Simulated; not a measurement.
Consider ZrS2 (1H sheet).

The cell holds 3 atoms: 1 Zr and 2 S. Its edges and angles: a = 3.575 Å, b = 3.575 Å, c = 30.263 Å, α = 90.0°, β = 90.0°, γ = 120.0°. Vacuum lies along c.

```xyz
3
Lattice="-3.0959 1.7874 0.0000 0.0000 -3.5749 0.0000 0.0000 0.0000 30.2634" Properties=species:S:1:pos:R:3
Zr    0.0000    0.0000    9.4543
S    -1.0320   -1.7874   11.0263
S    -1.0320   -1.7874    7.8823
```

The structure was relaxed with PBE. The structure was generated from a model, not taken from a measurement. The runs that relaxed it are not among those shown. The program's search for lower electronic states was switched off, so nothing shows that the state found is the lowest. PAW set soft_2, made with PBE.

A constrained-RPA run (non-magnetic PBE; Zr d, bands c1 to c5, 6×6×1 mesh, medium accuracy) builds 5 functions on bands 4.7 eV wide, with 0.0 electrons in the window. The bare on-site interaction is 8.9 eV and the bare J 0.30 eV.

Question: Estimate U, U′ and J.

On the Zr d shell, U = 2.56 eV (29 % of the bare value), U′ = 2.15 eV, J = 0.20 eV.

The parent state is non-magnetic and the interaction static (zero frequency); U depends on the window and the orbitals, so it belongs to this model alone.

The run (SCF and constrained RPA, PBE, ZrS2, 3 atoms, k-mesh 12×12×1, cutoff 420 eV, screening k-mesh 6×6×1) took 3 min on 4 threads of Arm Neoverse V1, shared host.

[Paths, hosts, dates, memory and timing lines, banners, echoed tables and standing remarks are left out of the program output.]

[Logs are printed without paths, hosts, clocks, repeated set-up lines and the standing remarks that a program may print on its own settings, such as how far it seeks lower states.]

[Runs of the session that timed out or met a known fault of the program may be left out.]

[Hosts, paths, dates, database ids (printed as entryN), source tags and the programs' standing remarks are cut or masked in the printed files.]
